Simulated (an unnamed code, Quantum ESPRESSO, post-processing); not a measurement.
# Thickness dependence of 2H-CrSe2, part 5 of 8

Aim: screening, gap and ionisation potential of 2H-CrSe2 against the number of layers.

Quantum ESPRESSO 7.5; plane-wave DFT, PBE, GBRV ultrasoft pseudopotentials; geometry by the unnamed code with PAW datasets.

So far. Step 7 (Band structure, 1 layer: no field): Along this path the valence top lies at K and the conduction bottom at K. Step 13 (Potential by pp.x, 2 layers): The slope in the vacuum is 0.100 eV/Å for an applied 0.10 V/Å, as it should be.

### Step 14. Band structure, 2 layers: no field

Contents of n2.f0.bands.in:

```
&control
  prefix = 'n2.f0.bands'
  outdir = './out'
  pseudo_dir = './pseudo'
  calculation = 'bands'
  tefield = .true.
  dipfield = .true.
/
&system
  ibrav = 0
  nat = 6
  ntyp = 2
  ecutwfc = 40
  ecutrho = 200
  occupations = 'smearing'
  smearing = 'fd'
  degauss = 0.004
  edir = 3
  emaxpos = 0.97
  eopreg = 0.04
  eamp = 0.0
  nbnd = 30
/
&electrons
  conv_thr = 1e-07
  mixing_beta = 0.4
  electron_maxstep = 120
  mixing_mode = 'local-TF'
/
ATOMIC_SPECIES
  Se  78.9710  se_pbe_v1.uspp.F.UPF
  Cr  51.9961  cr_pbe_v1.5.uspp.F.UPF
CELL_PARAMETERS angstrom
  3.17194748010477 0.00000000000000 -0.00000000000000
  -1.58597374005239 2.74698709724077 0.00000000000000
  -0.00000000000000 0.00000000000000 26.83745026750000
ATOMIC_POSITIONS crystal
  Se  0.333333333333 0.666666666667 0.324486739148
  Cr  0.000000000000 -0.000000000000 0.383099019327
  Se  0.333333333333 0.666666666667 0.441684901959
  Se  -0.000000000000 -0.000000000000 0.558315100343
  Cr  0.333333333333 0.666666666667 0.616900979930
  Se  -0.000000000000 -0.000000000000 0.675513259292
K_POINTS crystal_b
4
  0.0000000000 0.0000000000 0.0000000000 12
  0.5000000000 0.0000000000 0.0000000000 12
  0.3333333333 0.3333333333 0.0000000000 12
  0.0000000000 0.0000000000 0.0000000000 1
```

Command:

```console
> cp -r out/n2.f0.save out/n2.f0.bands.save
> cp out/n2.f0.xml out/n2.f0.bands.xml
> OMP_NUM_THREADS=1 mpirun -n 4 pw.x -nk 4 -in n2.f0.bands.in > n2.f0.bands.out
```

What it wrote:

```text
[banner, memory and clock lines left out]
Program PWSCF v.7.5 starts

          URL

     Presently no symmetry can be used with electric field

     Atomic positions and unit cell read from directory:
     ./out/n2.f0.bands.save/

     G-vector sticks info

     bravais-lattice index     =            0
     lattice parameter (alat)  =       5.9941  a.u.
     unit-cell volume          =    1578.0489 (a.u.)^3
     number of atoms/cell      =            6
     number of atomic types    =            2
     number of electrons       =        52.00
     number of Kohn-Sham states=           30
     kinetic-energy cutoff     =      40.0000  Ry
     charge density cutoff     =     200.0000  Ry
     Exchange-correlation=  SLA  PW   PBX  PBC
                           (   1   4   3   4   0   0   0)

     celldm(1)=   5.994112  celldm(2)=   0.000000  celldm(3)=   0.000000
     celldm(4)=   0.000000  celldm(5)=   0.000000  celldm(6)=   0.000000

     crystal axes: (cart. coord. in units of alat)
               a(1) = (   1.000000   0.000000  -0.000000 )
               a(2) = (  -0.500000   0.866025   0.000000 )
               a(3) = (  -0.000000   0.000000   8.460875 )

     reciprocal axes: (cart. coord. in units 2 pi/alat)
               b(1) = (  1.000000  0.577350  0.000000 )
               b(2) = ( -0.000000  1.154701 -0.000000 )
               b(3) = (  0.000000  0.000000  0.118191 )

     PseudoPot. # 1 for Se read from file:
     ./pseudo/se_pbe_v1.uspp.F.UPF
     Pseudo is Ultrasoft + core correction, Zval =  6.0
     Generated by new atomic code, or converted to UPF format
     Using radial grid of  877 points,  6 beta functions with:
                l(1) =   0
                l(2) =   0
                l(3) =   1
                l(4) =   1
                l(5) =   2
                l(6) =   2
     Q(r) pseudized with  8 coefficients,  rinner =    1.300   1.300   1.300
                                                       1.300   1.300

     PseudoPot. # 2 for Cr read from file:
     ./pseudo/cr_pbe_v1.5.uspp.F.UPF
     Pseudo is Ultrasoft + core correction, Zval = 14.0
     Generated by new atomic code, or converted to UPF format
     Using radial grid of  857 points,  6 beta functions with:
                l(1) =   0
                l(2) =   0
                l(3) =   1
                l(4) =   1
                l(5) =   2
                l(6) =   2
     Q(r) pseudized with  8 coefficients,  rinner =    0.950   0.950   0.950
                                                       0.950   0.950

     atomic species   valence    mass     pseudopotential
     Se                6.00    78.97100     Se( 1.00)
     Cr               14.00    51.99610     Cr( 1.00)

     No symmetry found

   Cartesian axes

     site n.     atom                  positions (alat units)
         1        Se     tau(   1) = (  -0.0000000   0.5773503   2.7454417  )
         2        Cr     tau(   2) = (   0.0000000   0.0000000   3.2413528  )
         3        Se     tau(   3) = (  -0.0000000   0.5773503   3.7370406  )
         4        Se     tau(   4) = (   0.0000000   0.0000000   4.7238341  )
         5        Cr     tau(   5) = (  -0.0000000   0.5773503   5.2195219  )
         6        Se     tau(   6) = (   0.0000000   0.0000000   5.7154331  )

     number of k points=    37  Fermi-Dirac smearing, width (Ry)=  0.0040
                       cart. coord. in units 2pi/alat
        k(    1) = (   0.0000000   0.0000000   0.0000000), wk =   0.0540541
        k(    2) = (   0.0416667   0.0240563   0.0000000), wk =   0.0540541
        k(    3) = (   0.0833333   0.0481125   0.0000000), wk =   0.0540541
        k(    4) = (   0.1250000   0.0721688   0.0000000), wk =   0.0540541
        k(    5) = (   0.1666667   0.0962250   0.0000000), wk =   0.0540541
        k(    6) = (   0.2083333   0.1202813   0.0000000), wk =   0.0540541
        k(    7) = (   0.2500000   0.1443376   0.0000000), wk =   0.0540541
        k(    8) = (   0.2916667   0.1683938   0.0000000), wk =   0.0540541
        k(    9) = (   0.3333333   0.1924501   0.0000000), wk =   0.0540541
        k(   10) = (   0.3750000   0.2165064   0.0000000), wk =   0.0540541
        k(   11) = (   0.4166667   0.2405626   0.0000000), wk =   0.0540541
        k(   12) = (   0.4583333   0.2646189   0.0000000), wk =   0.0540541
        k(   13) = (   0.5000000   0.2886751   0.0000000), wk =   0.0540541
        k(   14) = (   0.4861111   0.3127314   0.0000000), wk =   0.0540541
        k(   15) = (   0.4722222   0.3367877   0.0000000), wk =   0.0540541
        k(   16) = (   0.4583333   0.3608439   0.0000000), wk =   0.0540541
        k(   17) = (   0.4444444   0.3849002   0.0000000), wk =   0.0540541
        k(   18) = (   0.4305556   0.4089564   0.0000000), wk =   0.0540541
        k(   19) = (   0.4166667   0.4330127   0.0000000), wk =   0.0540541
        k(   20) = (   0.4027778   0.4570690   0.0000000), wk =   0.0540541
        k(   21) = (   0.3888889   0.4811252   0.0000000), wk =   0.0540541
        k(   22) = (   0.3750000   0.5051815   0.0000000), wk =   0.0540541
        k(   23) = (   0.3611111   0.5292377   0.0000000), wk =   0.0540541
        k(   24) = (   0.3472222   0.5532940   0.0000000), wk =   0.0540541
        k(   25) = (   0.3333333   0.5773503   0.0000000), wk =   0.0540541
        k(   26) = (   0.3055556   0.5292377   0.0000000), wk =   0.0540541
        k(   27) = (   0.2777778   0.4811252   0.0000000), wk =   0.0540541
        k(   28) = (   0.2500000   0.4330127   0.0000000), wk =   0.0540541
        k(   29) = (   0.2222222   0.3849002   0.0000000), wk =   0.0540541
        k(   30) = (   0.1944444   0.3367877   0.0000000), wk =   0.0540541
        k(   31) = (   0.1666667   0.2886751   0.0000000), wk =   0.0540541
        k(   32) = (   0.1388889   0.2405626   0.0000000), wk =   0.0540541
        k(   33) = (   0.1111111   0.1924501   0.0000000), wk =   0.0540541
        k(   34) = (   0.0833333   0.1443376   0.0000000), wk =   0.0540541
        k(   35) = (   0.0555556   0.0962250   0.0000000), wk =   0.0540541
        k(   36) = (   0.0277778   0.0481125   0.0000000), wk =   0.0540541
        k(   37) = (   0.0000000   0.0000000   0.0000000), wk =   0.0540541

     Dense  grid:    75619 G-vectors     FFT dimensions: (  27,  27, 240)

     Smooth grid:    53677 G-vectors     FFT dimensions: (  25,  25, 216)

     Check: negative core charge=   -0.000002

     The potential is recalculated from file :
     ./out/n2.f0.bands.save/charge-density

     negative rho (up, down):  6.240E-03 0.000E+00

     Adding external electric field

     Computed dipole along edir(3) :
        Dipole                0.0000 Ry au,          0.0000 Debye
[...]
1.1760   1.2705   2.8049   2.8251   3.0156   3.1047

          k = 0.4722 0.3368 0.0000 (  6738 PWs)   bands (ev):

   -69.7351 -69.7351 -41.1417 -41.1417 -41.1208 -41.1208 -41.0783 -41.0783
   -10.9704 -10.9090 -10.3676 -10.3019  -4.4422  -4.3249  -3.4329  -3.4292
    -2.0749  -1.7369  -0.6113  -0.5791   0.0683   0.1144   0.5405   0.6520
     1.2855   1.3745   2.8220   2.8250   3.0222   3.1181

          k = 0.4583 0.3608 0.0000 (  6758 PWs)   bands (ev):

   -69.7350 -69.7350 -41.1407 -41.1407 -41.1206 -41.1206 -41.0803 -41.0803
   -10.9483 -10.8886 -10.3482 -10.2843  -4.3882  -4.2724  -3.4039  -3.4020
    -2.0606  -1.7301  -0.7011  -0.6823   0.0597   0.1257   0.2394   0.3567
     1.3654   1.4520   2.8220   2.8391   3.0424   3.1431

          k = 0.4444 0.3849 0.0000 (  6766 PWs)   bands (ev):

   -69.7349 -69.7349 -41.1393 -41.1393 -41.1204 -41.1204 -41.0830 -41.0830
   -10.9185 -10.8612 -10.3222 -10.2608  -4.3130  -4.1994  -3.3697  -3.3599
    -2.0430  -1.7228  -0.8212  -0.8130  -0.1371   0.0064   0.0896   0.1502
     1.4257   1.5110   2.8128   2.8429   3.0868   3.1818

          k = 0.4306 0.4090 0.0000 (  6782 PWs)   bands (ev):

   -69.7348 -69.7348 -41.1375 -41.1375 -41.1202 -41.1202 -41.0862 -41.0862
   -10.8821 -10.8281 -10.2905 -10.2326  -4.2169  -4.1061  -3.3282  -3.3079
    -2.0250  -1.7176  -0.9678  -0.9639  -0.4961  -0.3455   0.0821   0.1478
     1.4755   1.5592   2.7955   2.8288   3.1564   3.2346

          k = 0.4167 0.4330 0.0000 (  6788 PWs)   bands (ev):

   -69.7347 -69.7347 -41.1355 -41.1355 -41.1199 -41.1199 -41.0900 -41.0900
   -10.8408 -10.7910 -10.2547 -10.2012  -4.1004  -3.9933  -3.2813  -3.2478
    -2.0117  -1.7199  -1.1433  -1.1290  -0.8517  -0.7060   0.0790   0.1436
     1.5210   1.6025   2.7698   2.8005   3.2434   3.2992

          k = 0.4028 0.4571 0.0000 (  6798 PWs)   bands (ev):

   -69.7346 -69.7346 -41.1331 -41.1331 -41.1197 -41.1197 -41.0941 -41.0941
   -10.7966 -10.7520 -10.2164 -10.1684  -3.9642  -3.8617  -3.2319  -3.1826
    -2.0131  -1.7422  -1.3805  -1.3093  -1.1332  -1.0396   0.0753   0.1336
     1.5659   1.6445   2.7368   2.7627   3.3370   3.3717

          k = 0.3889 0.4811 0.0000 (  6800 PWs)   bands (ev):

   -69.7344 -69.7344 -41.1304 -41.1304 -41.1194 -41.1194 -41.0984 -41.0984
   -10.7518 -10.7135 -10.1779 -10.1366  -3.8091  -3.7125  -3.1840  -3.1165
    -2.0508  -1.8418  -1.6421  -1.5251  -1.2991  -1.2838   0.0706   0.1190
     1.6111   1.6866   2.6988   2.7193   3.4127   3.4473

          k = 0.3750 0.5052 0.0000 (  6796 PWs)   bands (ev):

   -69.7343 -69.7343 -41.1277 -41.1276 -41.1192 -41.1192 -41.1027 -41.1027
   -10.7095 -10.6787 -10.1415 -10.1082  -3.6366  -3.5478  -3.1424  -3.0556
    -2.1668  -2.1158  -1.7666  -1.7369  -1.4143  -1.3927   0.0657   0.1018
     1.6555   1.7283   2.6592   2.6744   3.3802   3.5204

          k = 0.3611 0.5292 0.0000 (  6808 PWs)   bands (ev):

   -69.7342 -69.7342 -41.1248 -41.1248 -41.1190 -41.1190 -41.1067 -41.1067
   -10.6728 -10.6509 -10.1100 -10.0863  -3.4495  -3.3718  -3.1123  -3.0076
    -2.4232  -2.3745  -1.8656  -1.8470  -1.4728  -1.4410   0.0614   0.0847
     1.6951   1.7660   2.6229   2.6332   3.3251   3.5841

          k = 0.3472 0.5533 0.0000 (  6818 PWs)   bands (ev):

   -69.7342 -69.7342 -41.1224 -41.1224 -41.1189 -41.1189 -41.1100 -41.1100
   -10.6456 -10.6339 -10.0863 -10.0737  -3.2573  -3.1987  -3.0972  -2.9806
    -2.6951  -2.5974  -1.9253  -1.9058  -1.4886  -1.4660   0.0596   0.0704
     1.7238   1.7939   2.5969   2.6023   3.2931   3.6247

          k = 0.3333 0.5774 0.0000 (  6792 PWs)   bands (ev):

   -69.7341 -69.7341 -41.1212 -41.1212 -41.1188 -41.1188 -41.1114 -41.1114
   -10.6315 -10.6315 -10.0733 -10.0733  -3.1290  -3.1006  -3.1006  -2.9767
    -2.8443  -2.7140  -1.9345  -1.9345  -1.4818  -1.4817   0.0618   0.0618
     1.7347   1.8047   2.5888   2.5888   3.2834   3.6246

          k = 0.3056 0.5292 0.0000 (  6812 PWs)   bands (ev):

   -69.7342 -69.7342 -41.1241 -41.1241 -41.1190 -41.1190 -41.1072 -41.1072
   -10.6842 -10.6576 -10.1192 -10.0899  -3.3853  -3.3213  -3.0855  -2.9752
    -2.4731  -2.3945  -1.9167  -1.8429  -1.5039  -1.4390   0.0719   0.0857
     1.6897   1.7581   2.6260   2.6430   3.3092   3.5618

          k = 0.2778 0.4811 0.0000 (  6804 PWs)   bands (ev):

   -69.7346 -69.7346 -41.1268 -41.1268 -41.1197 -41.1197 -41.1001 -41.1001
   -10.8278 -10.7724 -10.2366 -10.1745  -3.5400  -3.4735  -3.0043  -2.9141
    -1.9912  -1.9371  -1.8554  -1.6865  -1.4886  -1.3592   0.1326   0.1448
     1.5834   1.6439   2.7220   2.7678   3.2741   3.4371

          k = 0.2500 0.4330 0.0000 (  6776 PWs)   bands (ev):

   -69.7352 -69.7352 -41.1265 -41.1265 -41.1209 -41.1209 -41.0928 -41.0927
   -11.0606 -10.9781 -10.4233 -10.3280  -3.4989  -3.4279  -2.7991  -2.7244
    -2.0148  -1.7775  -1.4110  -1.3447  -1.3100  -1.1960   0.2413   0.2522
     1.4719   1.5169   2.8138   2.9089   3.0657   3.2614

          k = 0.2222 0.3849 0.0000 (  6770 PWs)   bands (ev):

   -69.7360 -69.7360 -41.1228 -41.1228 -41.1226 -41.1226 -41.0856 -41.0856
   -11.3612 -11.2562 -10.6632 -10.5375  -3.3037  -3.1980  -2.4895  -2.4029
    -2.1565  -1.8607  -1.2525  -1.0141  -0.8008  -0.7688   0.3644   0.4238
     1.3841   1.4110   2.7905   3.0002   3.0175   3.1093

          k = 0.1944 0.3368 0.0000 (  6734 PWs)   bands (ev):

   -69.7371 -69.7371 -41.1248 -41.1247 -41.1158 -41.1158 -41.0790 -41.0790
   -11.6980 -11.5759 -10.9325 -10.7808  -3.1034  -2.8405  -2.3500  -2.1366
    -1.9540  -1.8401  -1.0803  -0.7902  -0.2902  -0.2831   0.4933   0.6233
     1.3153   1.3303   2.7439   3.0167   3.0795   3.1641

          k = 0.1667 0.2887 0.0000 (  6730 PWs)   bands (ev):

   -69.7383 -69.7383 -41.1272 -41.1272 -41.1062 -41.1062 -41.0730 -41.0730
   -12.0401 -11.9060 -11.2074 -11.0345  -3.1799  -2.5953  -2.0871  -2.0791
    -1.5154  -1.3593  -0.8485  -0.5491   0.1073   0.1078   0.6064   0.8173
     1.2647   1.2822   2.8226   3.0953   3.2278   3.3024

          k = 0.1389 0.2406 0.0000 (  6726 PWs)   bands (ev):

   -69.7396 -69.7396 -41.1297 -41.1297 -41.0950 -41.0950 -41.0679 -41.0679
   -12.3625 -12.2200 -11.4674 -11.2777  -3.4332  -2.7606  -1.6318  -1.5897
    -1.1893  -0.8324  -0.4702  -0.2636   0.3206   0.3274   0.6930   0.9709
     1.2682   1.3253   3.0144   3.2376   3.3467   3.4880

          k = 0.1111 0.1925 0.0000 (  6696 PWs)   bands (ev):

   -69.7408 -69.7408 -41.1322 -41.1322 -41.0833 -41.0833 -41.0637 -41.0637
   -12.6464 -12.4984 -11.6971 -11.4946  -3.7032  -3.0033  -1.0880  -1.0656
    -1.0062  -0.4024   0.0049   0.0974   0.3515   0.3611   0.7569   1.0547
     1.3289   1.4920   3.3114   3.4448   3.4753   3.7560

          k = 0.0833 0.1443 0.0000 (  6678 PWs)   bands (ev):

   -69.7419 -69.7419 -41.1344 -41.1344 -41.0725 -41.0725 -41.0604 -41.0604
   -12.8786 -12.7271 -11.8853 -11.6734  -3.9388  -3.2232  -0.9204  -0.5875
    -0.5646  -0.0880   0.2884   0.2999   0.4266   0.4664   0.8104   1.0694
     1.3847   1.6882   3.7243   3.7628   3.7629   3.9259

          k = 0.0556 0.0962 0.0000 (  6654 PWs)   bands (ev):

   -69.7427 -69.7427 -41.1362 -41.1362 -41.0638 -41.0638 -41.0580 -41.0580
   -13.0502 -12.8965 -12.0246 -11.8061  -4.1182  -3.3933  -0.8650  -0.1924
    -0.1782   0.1647   0.2164   0.2251   0.7081   0.7309   0.8605   1.0263
     1.4076   1.8280   4.1581   4.1685   4.2234   4.2587

          k = 0.0278 0.0481 0.0000 (  6650 PWs)   bands (ev):

   -69.7433 -69.7433 -41.1373 -41.1373 -41.0581 -41.0581 -41.0566 -41.0566
   -13.1553 -13.0005 -12.1099 -11.8877  -4.2298  -3.5000  -0.8379   0.0581
     0.0673   0.1629   0.1706   0.3621   0.8569   0.8737   0.9011   0.9494
     1.4094   1.8954   4.5095   4.5589   4.6425   4.6492

          k = 0.0000 0.0000 0.0000 (  6667 PWs)   bands (ev):

   -69.7435 -69.7435 -41.1376 -41.1376 -41.0562 -41.0562 -41.0562 -41.0562
   -13.1906 -13.0355 -12.1387 -11.9152  -4.2676  -3.5362  -0.8300   0.1437
     0.1437   0.1512   0.1512   0.4495   0.9016   0.9016   0.9173   0.9173
     1.4075   1.9134   4.6624   4.6624   4.7288   4.7288

     XML data file, pseudopotentials, collected wavefunctions

[key lines of the parts left out:]
Dipole field          0.0000 Ry au,
```

Numbers from this step:

| Item | Value |
| --- | --- |
| dipole along the normal | 0 e·Å |
| valence top, on the run's zero | 1.913 eV |
| conduction bottom, on the run's zero | 2.589 eV |
| gap by band count | 0.6754 eV |

Band numbers count within the set of bands kept for display. Electronic bands along the path, in eV, zero at the highest filled level of the SCF mesh; v1 is the highest filled band, c1 the lowest empty one:

```tsv
point	v4	v3	v2	v1	c1	c2	c3	c4
Γ	-1.00	-1.00	-0.51	0.00	2.75	2.75	2.82	2.82
halfway	-1.29	-1.28	-0.75	-0.70	1.10	1.31	1.64	1.68
M	-0.95	-0.87	-0.85	-0.74	0.88	0.91	1.10	1.19
halfway	-1.83	-1.77	-0.39	-0.31	0.86	0.89	1.33	1.39
K	-1.85	-1.85	-0.18	-0.11	0.68	0.68	1.37	1.71
halfway	-1.31	-1.10	-0.65	-0.63	0.91	1.18	1.31	1.39
Γ	-1.00	-1.00	-0.51	0.00	2.75	2.75	2.82	2.82
```

Along this path the valence top lies at Γ and the conduction bottom at K.

### Step 15. Polarisability from the dipole between 0 and 0.1 V/A, 2 layers

Read from the output:

- polarisability a cell: 7.723 Å³
- sheet polarisability 4πα/A: 11.14 Å

Change of the potential energy, second field less first against z:

```tsv
z (Å)	change of the potential energy, second field less first (eV)
0	-0.392
1	-0.684
2	-0.584
3	-0.484
4	-0.385
5	-0.285
6	-0.186
7	-0.0966
8	-0.0461
9	-0.0354
10	-0.0341
11	-0.0302
12	-0.0278
13	-0.0127
14	0.0167
15	0.0286
16	0.0301
17	0.0344
18	0.0357
19	0.0501
20	0.110
21	0.203
22	0.302
23	0.402
24	0.502
25	0.602
26	0.685
```

(Continued in part 6 of 8.)

[Logs are printed without paths, hosts, clocks, repeated set-up lines and the standing remarks that a program may print on its own settings, such as how far it seeks lower states.]

[Hosts, paths, dates, database ids (printed as entryN), source tags and the programs' standing remarks are cut or masked in the printed files.]

[Maps of the electrostatic potential energy from the unnamed code leave out the sawtooth potential of an applied field or a dipole correction, so their vacuum need not be flat; planar profiles and work functions include it.]
